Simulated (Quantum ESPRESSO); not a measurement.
# CrO2: valence-band photoemission, part 11 of 22

Aim: the valence spectrum of CrO2 from He I to hard X-rays, and which orbitals make each feature.

Quantum ESPRESSO 7.5; DFT, LDA, plane waves, ultrasoft GBRV pseudopotentials, scalar-relativistic (the session's first sound run).

So far. Step 5 (The base run: bands): Of the bands kept, 3 cross the Fermi level on this path, both spins counted. Step 9 (With a Hubbard U: bands): Of the bands kept, 3 cross the Fermi level on this path, both spins counted.

### 12. Projected DOS and spectra

Level of this step: DFT, LDA+U, plane waves, ultrasoft GBRV pseudopotentials, scalar-relativistic (Quantum ESPRESSO).

projwfc.x splits the states by atom and shell, which the spectra need, since each shell has its own cross section.

Input file projwfc.in:

```
&projwfc
  prefix = 'pes'
  outdir = './tmp'
  filpdos = 'pes'
  ngauss = 0
  degauss = 0.00735
  DeltaE = 0.05
  Emin = -19.89
  Emax = 22.11
/
```

Run with:

```sh
$ OMP_NUM_THREADS=1 mpirun -n 4 projwfc.x -nk 4 -in projwfc.in > projwfc.out
```

Log:

```text
[banner, memory and clock lines left out]
Program PROJWFC v.7.5 starts

          URL

     ./tmp/pes.save/

     IMPORTANT: XC functional enforced from input :
     Exchange-correlation= PZ
                           (   1   1   0   0   0   0   0)
     Any further DFT definition will be discarded
     Please, verify this is what you really want

     G-vector sticks info

     Check: negative core charge=   -0.000010

     negative rho (up, down):  3.005E-03 3.507E-03

     Gaussian broadening (read from input): ngauss,degauss=   0    0.007350

     Calling projwave ....

  Problem Sizes
  natomwfc =           36
  nbnd     =           44
  nkstot   =          294
  npwx     =         1663
  nkb      =           88

     Atomic states used for projection
     (read from pseudopotential files):

     state #   1: atom   1 (Cr ), wfc  1 (l=0 m= 1)
     state #   2: atom   1 (Cr ), wfc  2 (l=1 m= 1)
     state #   3: atom   1 (Cr ), wfc  2 (l=1 m= 2)
     state #   4: atom   1 (Cr ), wfc  2 (l=1 m= 3)
     state #   5: atom   1 (Cr ), wfc  3 (l=0 m= 1)
     state #   6: atom   1 (Cr ), wfc  4 (l=2 m= 1)
     state #   7: atom   1 (Cr ), wfc  4 (l=2 m= 2)
     state #   8: atom   1 (Cr ), wfc  4 (l=2 m= 3)
     state #   9: atom   1 (Cr ), wfc  4 (l=2 m= 4)
     state #  10: atom   1 (Cr ), wfc  4 (l=2 m= 5)
     state #  11: atom   2 (Cr1), wfc  1 (l=0 m= 1)
     state #  12: atom   2 (Cr1), wfc  2 (l=1 m= 1)
     state #  13: atom   2 (Cr1), wfc  2 (l=1 m= 2)
     state #  14: atom   2 (Cr1), wfc  2 (l=1 m= 3)
     state #  15: atom   2 (Cr1), wfc  3 (l=0 m= 1)
     state #  16: atom   2 (Cr1), wfc  4 (l=2 m= 1)
     state #  17: atom   2 (Cr1), wfc  4 (l=2 m= 2)
     state #  18: atom   2 (Cr1), wfc  4 (l=2 m= 3)
     state #  19: atom   2 (Cr1), wfc  4 (l=2 m= 4)
     state #  20: atom   2 (Cr1), wfc  4 (l=2 m= 5)
     state #  21: atom   3 (O  ), wfc  1 (l=0 m= 1)
     state #  22: atom   3 (O  ), wfc  2 (l=1 m= 1)
     state #  23: atom   3 (O  ), wfc  2 (l=1 m= 2)
     state #  24: atom   3 (O  ), wfc  2 (l=1 m= 3)
     state #  25: atom   4 (O  ), wfc  1 (l=0 m= 1)
     state #  26: atom   4 (O  ), wfc  2 (l=1 m= 1)
     state #  27: atom   4 (O  ), wfc  2 (l=1 m= 2)
     state #  28: atom   4 (O  ), wfc  2 (l=1 m= 3)
     state #  29: atom   5 (O  ), wfc  1 (l=0 m= 1)
     state #  30: atom   5 (O  ), wfc  2 (l=1 m= 1)
     state #  31: atom   5 (O  ), wfc  2 (l=1 m= 2)
     state #  32: atom   5 (O  ), wfc  2 (l=1 m= 3)
     state #  33: atom   6 (O  ), wfc  1 (l=0 m= 1)
     state #  34: atom   6 (O  ), wfc  2 (l=1 m= 1)
     state #  35: atom   6 (O  ), wfc  2 (l=1 m= 2)
     state #  36: atom   6 (O  ), wfc  2 (l=1 m= 3)

 k =   0.0000000000  0.0000000000  0.0000000000
==== e(   1) =   -62.78684 eV ====
     psi = 0.978*[#   1]+0.005*[#  15]+0.002*[#  27]+0.002*[#  28]+0.002*[#  35]
          +0.002*[#  36]+0.001*[#  23]+0.001*[#  24]+0.001*[#  31]+0.001*[#  32]
          +0.001*[#  25]+0.001*[#  33]
    |psi|^2 = 1.000
==== e(   2) =   -60.54600 eV ====
     psi = 0.977*[#  11]+0.005*[#   5]+0.002*[#  23]+0.002*[#  24]+0.002*[#  31]
          +0.002*[#  32]+0.002*[#  27]+0.002*[#  28]+0.002*[#  35]+0.002*[#  36]
          +0.001*[#  21]+0.001*[#  29]
    |psi|^2 = 1.000
==== e(   3) =   -34.50662 eV ====
     psi = 0.494*[#   3]+0.494*[#   4]+0.002*[#  21]+0.002*[#  23]+0.002*[#  24]
          +0.002*[#  29]+0.002*[#  31]+0.002*[#  32]
    |psi|^2 = 1.000
==== e(   4) =   -34.49993 eV ====
     psi = 0.496*[#   3]+0.496*[#   4]+0.003*[#  25]+0.003*[#  33]
    |psi|^2 = 1.000
==== e(   5) =   -34.19263 eV ====
     psi = 0.994*[#   2]+0.003*[#  26]+0.003*[#  34]
    |psi|^2 = 1.000
==== e(   6) =   -32.56154 eV ====
     psi = 0.493*[#  13]+0.493*[#  14]+0.002*[#  25]+0.002*[#  27]+0.002*[#  28]
          +0.002*[#  33]+0.002*[#  35]+0.002*[#  36]
    |psi|^2 = 1.000
==== e(   7) =   -32.47084 eV ====
     psi = 0.496*[#  13]+0.496*[#  14]+0.003*[#  21]+0.003*[#  29]
    |psi|^2 = 1.000
==== e(   8) =   -31.67903 eV ====
     psi = 0.993*[#  12]+0.003*[#  22]+0.003*[#  30]
    |psi|^2 = 1.000
==== e(   9) =    -9.02346 eV ====
     psi = 0.184*[#   5]+0.175*[#  15]+0.162*[#  25]+0.162*[#  33]+0.151*[#  21]
          +0.151*[#  29]+0.006*[#  11]+0.006*[#   1]+0.001*[#   6]
    |psi|^2 = 0.999
==== e(  10) =    -7.13773 eV ====
     psi = 0.219*[#  21]+0.219*[#  29]+0.206*[#  25]+0.206*[#  33]+0.035*[#  10]
          +0.031*[#  20]+0.026*[#   6]+0.021*[#  16]+0.016*[#  15]+0.013*[#   5]

    |psi|^2 = 0.999
==== e(  11) =    -6.78003 eV ====
     psi = 0.492*[#  25]+0.492*[#  33]+0.002*[#   3]+0.002*[#   4]+0.002*[#  13]
          +0.002*[#  14]
    |psi|^2 = 0.996
==== e(  12) =    -6.74577 eV ====
     psi = 0.492*[#  21]+0.492*[#  29]+0.003*[#  13]+0.003*[#  14]+0.002*[#   3]
          +0.002*[#   4]
    |psi|^2 = 0.996
==== e(  13) =     2.64466 eV ====
     psi = 0.146*[#   6]+0.108*[#  27]+0.108*[#  28]+0.108*[#  35]+0.108*[#  36]
          +0.082*[#  10]+0.052*[#  15]+0.048*[#  20]+0.047*[#   5]+0.043*[#  23]
          +0.043*[#  24]+0.043*[#  31]+0.043*[#  32]+0.006*[#   1]+0.006*[#  11]
          +0.003*[#  25]+0.003*[#  33]+0.001*[#  16]+0.001*[#  21]+0.001*[#  29]

    |psi|^2 = 0.999
==== e(  14) =     3.81984 eV ====
     psi = 0.180*[#   6]+0.122*[#  16]+0.118*[#  23]+0.118*[#  24]+0.118*[#  31]
          +0.118*[#  32]+0.074*[#  10]+0.027*[#  27]+0.027*[#  28]+0.027*[#  35]
          +0.027*[#  36]+0.025*[#  20]+0.008*[#   5]+0.005*[#  15]
    |psi|^2 = 0.999
==== e(  15) =     4.15036 eV ====
     psi = 0.170*[#   9]+0.094*[#  27]+0.094*[#  28]+0.094*[#  35]+0.094*[#  36]
          +0.092*[#  19]+0.091*[#  23]+0.091*[#  24]+0.091*[#  31]+0.091*[#  32]

    |psi|^2 = 0.998
==== e(  16) =     5.27342 eV ====
     psi = 0.282*[#  26]+0.282*[#  34]+0.209*[#   7]+0.209*[#   8]+0.009*[#  17]
          +0.009*[#  18]
    |psi|^2 = 0.999
[...]
psi = 0.269*[#  22]+0.269*[#  30]+0.121*[#   7]+0.121*[#   8]+0.110*[#  17]
          +0.110*[#  18]
[...]
psi = 0.132*[#  23]+0.132*[#  24]+0.132*[#  31]+0.132*[#  32]+0.112*[#  27]
          +0.112*[#  28]+0.112*[#  35]+0.112*[#  36]+0.003*[#   3]+0.003*[#   4]
          +0.001*[#  21]+0.001*[#  29]+0.001*[#  13]+0.001*[#  14]
[...]
psi = 0.136*[#  27]+0.136*[#  28]+0.136*[#  35]+0.136*[#  36]+0.108*[#  23]
          +0.108*[#  24]+0.108*[#  31]+0.108*[#  32]+0.004*[#  13]+0.004*[#  14]
          +0.001*[#  25]+0.001*[#  33]
[...]
psi = 0.249*[#  26]+0.249*[#  34]+0.243*[#  22]+0.243*[#  30]+0.005*[#  12]
          +0.004*[#   2]
[...]
+0.033*[#  35]+0.033*[#  36]+0.029*[#   5]+0.010*[#  15]+0.006*[#  16]
[...]
psi = 0.989*[#  12]+0.002*[#  22]+0.002*[#  30]+0.001*[#  15]
[...]
+0.001*[#  12]+0.001*[#   2]
[...]
+0.001*[#  22]+0.001*[#  30]
[...]
+0.023*[#  23]+0.023*[#  24]+0.023*[#  31]+0.023*[#  32]
[...]
+0.003*[#  21]+0.003*[#  29]+0.002*[#   2]+0.002*[#  11]
[...]
+0.019*[#   7]+0.019*[#   8]+0.018*[#  26]+0.018*[#  34]
[...]
+0.029*[#  22]+0.029*[#  30]+0.002*[#  17]+0.002*[#  18]
[...]
+0.004*[#  35]+0.004*[#  36]
[...]
+0.003*[#  30]+0.003*[#  26]+0.003*[#  34]+0.001*[#  15]
[...]
psi = 0.005*[#  26]+0.005*[#  34]+0.002*[#   7]+0.002*[#   8]
[...]
psi = 0.005*[#  22]+0.005*[#  30]+0.003*[#  17]+0.003*[#  18]
[...]
+0.002*[#  20]+0.001*[#   1]+0.001*[#  11]+0.001*[#   6]
[...]
psi = 0.001*[#   9]
[...]
+0.002*[#  30]+0.002*[#  26]+0.002*[#  34]+0.001*[#  10]
[...]
psi = 0.001*[#  27]+0.001*[#  28]+0.001*[#  35]+0.001*[#  36]
[...]
k =   0.0000000000  0.0000000000  0.3788995543
[...]
psi = 0.006*[#  26]+0.006*[#  34]+0.002*[#   7]+0.002*[#   8]
[...]
psi = 0.006*[#  22]+0.006*[#  30]+0.003*[#  17]+0.003*[#  18]
[...]
psi = 0.002*[#  19]
[...]
psi = 0.001*[#  23]+0.001*[#  24]+0.001*[#  31]+0.001*[#  32]
[...]
k =   0.0000000000  0.0000000000  0.5051994058
[...]
psi = 0.496*[#   3]+0.496*[#   4]+0.003*[#  26]+0.003*[#  34]
[...]
psi = 0.006*[#  26]+0.006*[#  34]
[...]
psi = 0.002*[#  19]
[...]
k =   0.0000000000  0.0000000000  0.6314992572
[...]
psi = 0.005*[#  22]+0.005*[#  30]
[...]
psi = 0.002*[#  19]
[...]
k =   0.0000000000  0.0000000000 -0.7577991087
[...]
psi = 0.005*[#  22]+0.005*[#  30]
[...]
k =   0.0000000000  0.1250000000  0.0000000000
[...]
psi = 0.994*[#   2]+0.003*[#  26]+0.003*[#  34]
[...]
psi = 0.993*[#  12]+0.003*[#  22]+0.003*[#  30]
[...]
psi = 0.001*[#   9]
[...]
psi = 0.001*[#  23]+0.001*[#  24]+0.001*[#  31]+0.001*[#  32]
[...]
k =   0.0000000000  0.1250000000  0.1262998514
[...]
psi = 0.496*[#   3]+0.496*[#   4]+0.002*[#  25]+0.002*[#  33]
[...]
psi = 0.993*[#   2]+0.003*[#  26]+0.003*[#  34]
[...]
psi = 0.496*[#  13]+0.496*[#  14]+0.003*[#  21]+0.003*[#  29]
[...]
psi = 0.992*[#  12]+0.003*[#  22]+0.003*[#  30]
[...]
psi = 0.001*[#   9]
[...]
k =   0.0000000000  0.1250000000  0.2525997029
[...]
+0.002*[#  28]+0.001*[#  32]+0.002*[#  34]+0.002*[#  35]+0.002*[#
[... cut ...]
[...]
psi = 0.495*[#  13]+0.495*[#  14]+0.004*[#  22]+0.004*[#  30]
[...]
psi = 0.495*[#   3]+0.495*[#   4]+0.005*[#  26]+0.005*[#  34]
[...]
+0.007*[#  26]+0.007*[#  34]+0.005*[#   9]+0.002*[#   5]
[...]
+0.010*[#  25]+0.010*[#  33]+0.007*[#  19]+0.002*[#  15]
[...]
+0.015*[#  25]+0.015*[#  33]+0.007*[#  15]+0.002*[#  19]
[...]
+0.002*[#  31]+0.002*[#  32]+0.002*[#  21]+0.002*[#  29]
[...]
psi = 0.006*[#   9]+0.002*[#   5]
[...]
+0.002*[#  35]+0.002*[#  36]
[...]
k =  -0.3750000000  0.3750000000  0.0000000000
[...]
+0.001*[#  33]
[...]
+0.002*[#  33]+0.002*[#  35]+0.002*[#  36]
[...]
psi = 0.496*[#  13]+0.496*[#  14]+0.002*[#  21]+0.002*[#  29]
[...]
psi = 0.994*[#  12]+0.003*[#  22]+0.003*[#  30]
[...]
+0.002*[#  32]+0.002*[#  21]+0.002*[#  29]
[...]
psi = 0.495*[#   3]+0.495*[#   4]+0.003*[#  25]+0.003*[#  33]
[...]
psi = 0.993*[#   2]+0.003*[#  26]+0.003*[#  34]
[...]
+0.001*[#   4]
[...]
+0.001*[#   3]+0.001*[#   4]
[...]
+0.001*[#  10]
[...]
+0.006*[#   8]+0.003*[#  26]+0.003*[#  34]
[...]
+0.109*[#   8]
[...]
+0.009*[#  25]+0.009*[#  33]
[...]
+0.005*[#  15]+0.002*[#   3]+0.002*[#   4]+0.002*[#   1]
[...]
+0.001*[#  13]+0.001*[#  14]
[...]
+0.013*[#   8]+0.005*[#  12]+0.004*[#  17]+0.004*[#  18]
[...]
+0.001*[#  13]+0.001*[#  14]
[...]
+0.057*[#  34]
[...]
+0.006*[#   7]+0.006*[#   8]+0.001*[#  17]+0.001*[#  18]
[...]
+0.002*[#  25]+0.002*[#  33]
[...]
+0.002*[#  36]+0.001*[#   5]
[...]
+0.063*[#  30]
[...]
+0.002*[#   1]+0.002*[#  21]+0.002*[#  29]+0.001*[#  15]
[...]
+0.158*[#   8]
[...]
+0.006*[#  25]+0.006*[#  33]+0.002*[#   5]
[...]
+0.008*[#  18]
[...]
psi = 0.002*[#  23]+0.002*[#  24]+0.002*[#  31]+0.002*[#  32]+0.001*[#   9]

[...]
psi = 0.496*[#  15]+0.046*[#  21]+0.046*[#  29]+0.040*[#   5]+0.019*[#  27]
[...]
+0.007*[#  31]+0.007*[#  32]+0.004*[#  20]+0.003*[#   6]+0.003*[#  25]
          +0.003*[#  33]+0.003*[#  11]+0.002*[#  10]
    |psi|^2 = 0.753
==== e(  38) =    23.45128 eV ====
     psi = 0.301*[#   5]+0.025*[#  25]+0.025*[#  33]+0.009*[#  23]+0.009*[#  24]
          +0.009*[#  31]+0.009*[#  32]+0.007*[#  27]+0.007*[#  28]+0.007*[#  35]
          +0.007*[#  36]+0.006*[#  21]+0.006*[#  29]+0.005*[#  10]+0.003*[#   6]
          +0.002*[#  15]+0.002*[#  20]+0.001*[#   1]
    |psi|^2 = 0.441
==== e(  39) =    24.68991 eV ====

    |psi|^2 = 0.004
==== e(  40) =    25.00965 eV ====
     psi = 0.061*[#   5]+0.004*[#  25]+0.004*[#  33]+0.002*[#  21]+0.002*[#  29]
          +0.002*[#  23]+0.002*[#  24]+0.002*[#  31]+0.002*[#  32]+0.001*[#  27]
          +0.001*[#  28]+0.001*[#  35]+0.001*[#  36]
    |psi|^2 = 0.088
==== e(  41) =    27.43806 eV ====
     psi = 0.076*[#  15]+0.024*[#   5]+0.008*[#  21]+0.008*[#  29]+0.005*[#  27]
          +0.005*[#  28]+0.005*[#  35]+0.005*[#  36]+0.003*[#  23]+0.003*[#  24]
          +0.003*[#  31]+0.003*[#  32]+0.002*[#   6]
    |psi|^2 = 0.150
==== e(  42) =    27.91543 eV ====
     psi = 0.001*[#  27]+0.001*[#  28]+0.001*[#  35]+0.001*[#  36]
    |psi|^2 = 0.007
==== e(  43) =    29.74634 eV ====
     psi = 0.032*[#   5]+0.003*[#  15]+0.002*[#  25]+0.002*[#  33]+0.002*[#  16]
          +0.001*[#  10]+0.001*[#  27]+0.001*[#  28]+0.001*[#  35]+0.001*[#  36]
          +0.001*[#  21]+0.001*[#  29]
    |psi|^2 = 0.053
==== e(  44) =    30.47715 eV ====
     psi = 0.009*[#   5]+0.007*[#  15]+0.005*[#   6]+0.001*[#  20]+0.001*[#  23]
          +0.001*[#  24]+0.001*[#  25]+0.001*[#  31]+0.001*[#  32]+0.001*[#  33]

    |psi|^2 = 0.033

 k =  -0.3750000000  0.3750000000 -0.1262998514
==== e(   1) =   -62.78651 eV ====
     psi = 0.981*[#  11]+0.002*[#  23]+0.002*[#  24]+0.002*[#  31]+0.002*[#  32]
          +0.002*[#  27]+0.002*[#  28]+0.002*[#  35]+0.002*[#  36]+0.001*[#  21]
```

Run time: 3.8 s. Hardware: 4 MPI ranks of Arm Neoverse V1, shared host; 17 s of CPU time.

Numbers from this step:

```yaml
dos_at_the_fermi_level: 1.190 states/eV/cell
```

The two runs compared:

```csv
quantity,this run,base run,difference
DOS at the Fermi level (states/eV/cell),1.1903,1.786,-0.596
```

(Part 11 of 22 ends here.)

[Logs are printed without paths, hosts, clocks, repeated set-up lines and the standing remarks that a program may print on its own settings, such as how far it seeks lower states.]

[Hosts, paths, dates, database ids (printed as entryN), source tags and the programs' standing remarks are cut or masked in the printed files.]

[Maps of the electrostatic potential energy from the unnamed code leave out the sawtooth potential of an applied field or a dipole correction, so their vacuum need not be flat; work functions include it.]

[Peak lists hold at most the 14 tallest peaks of each spectrum; further lines can be left out.]
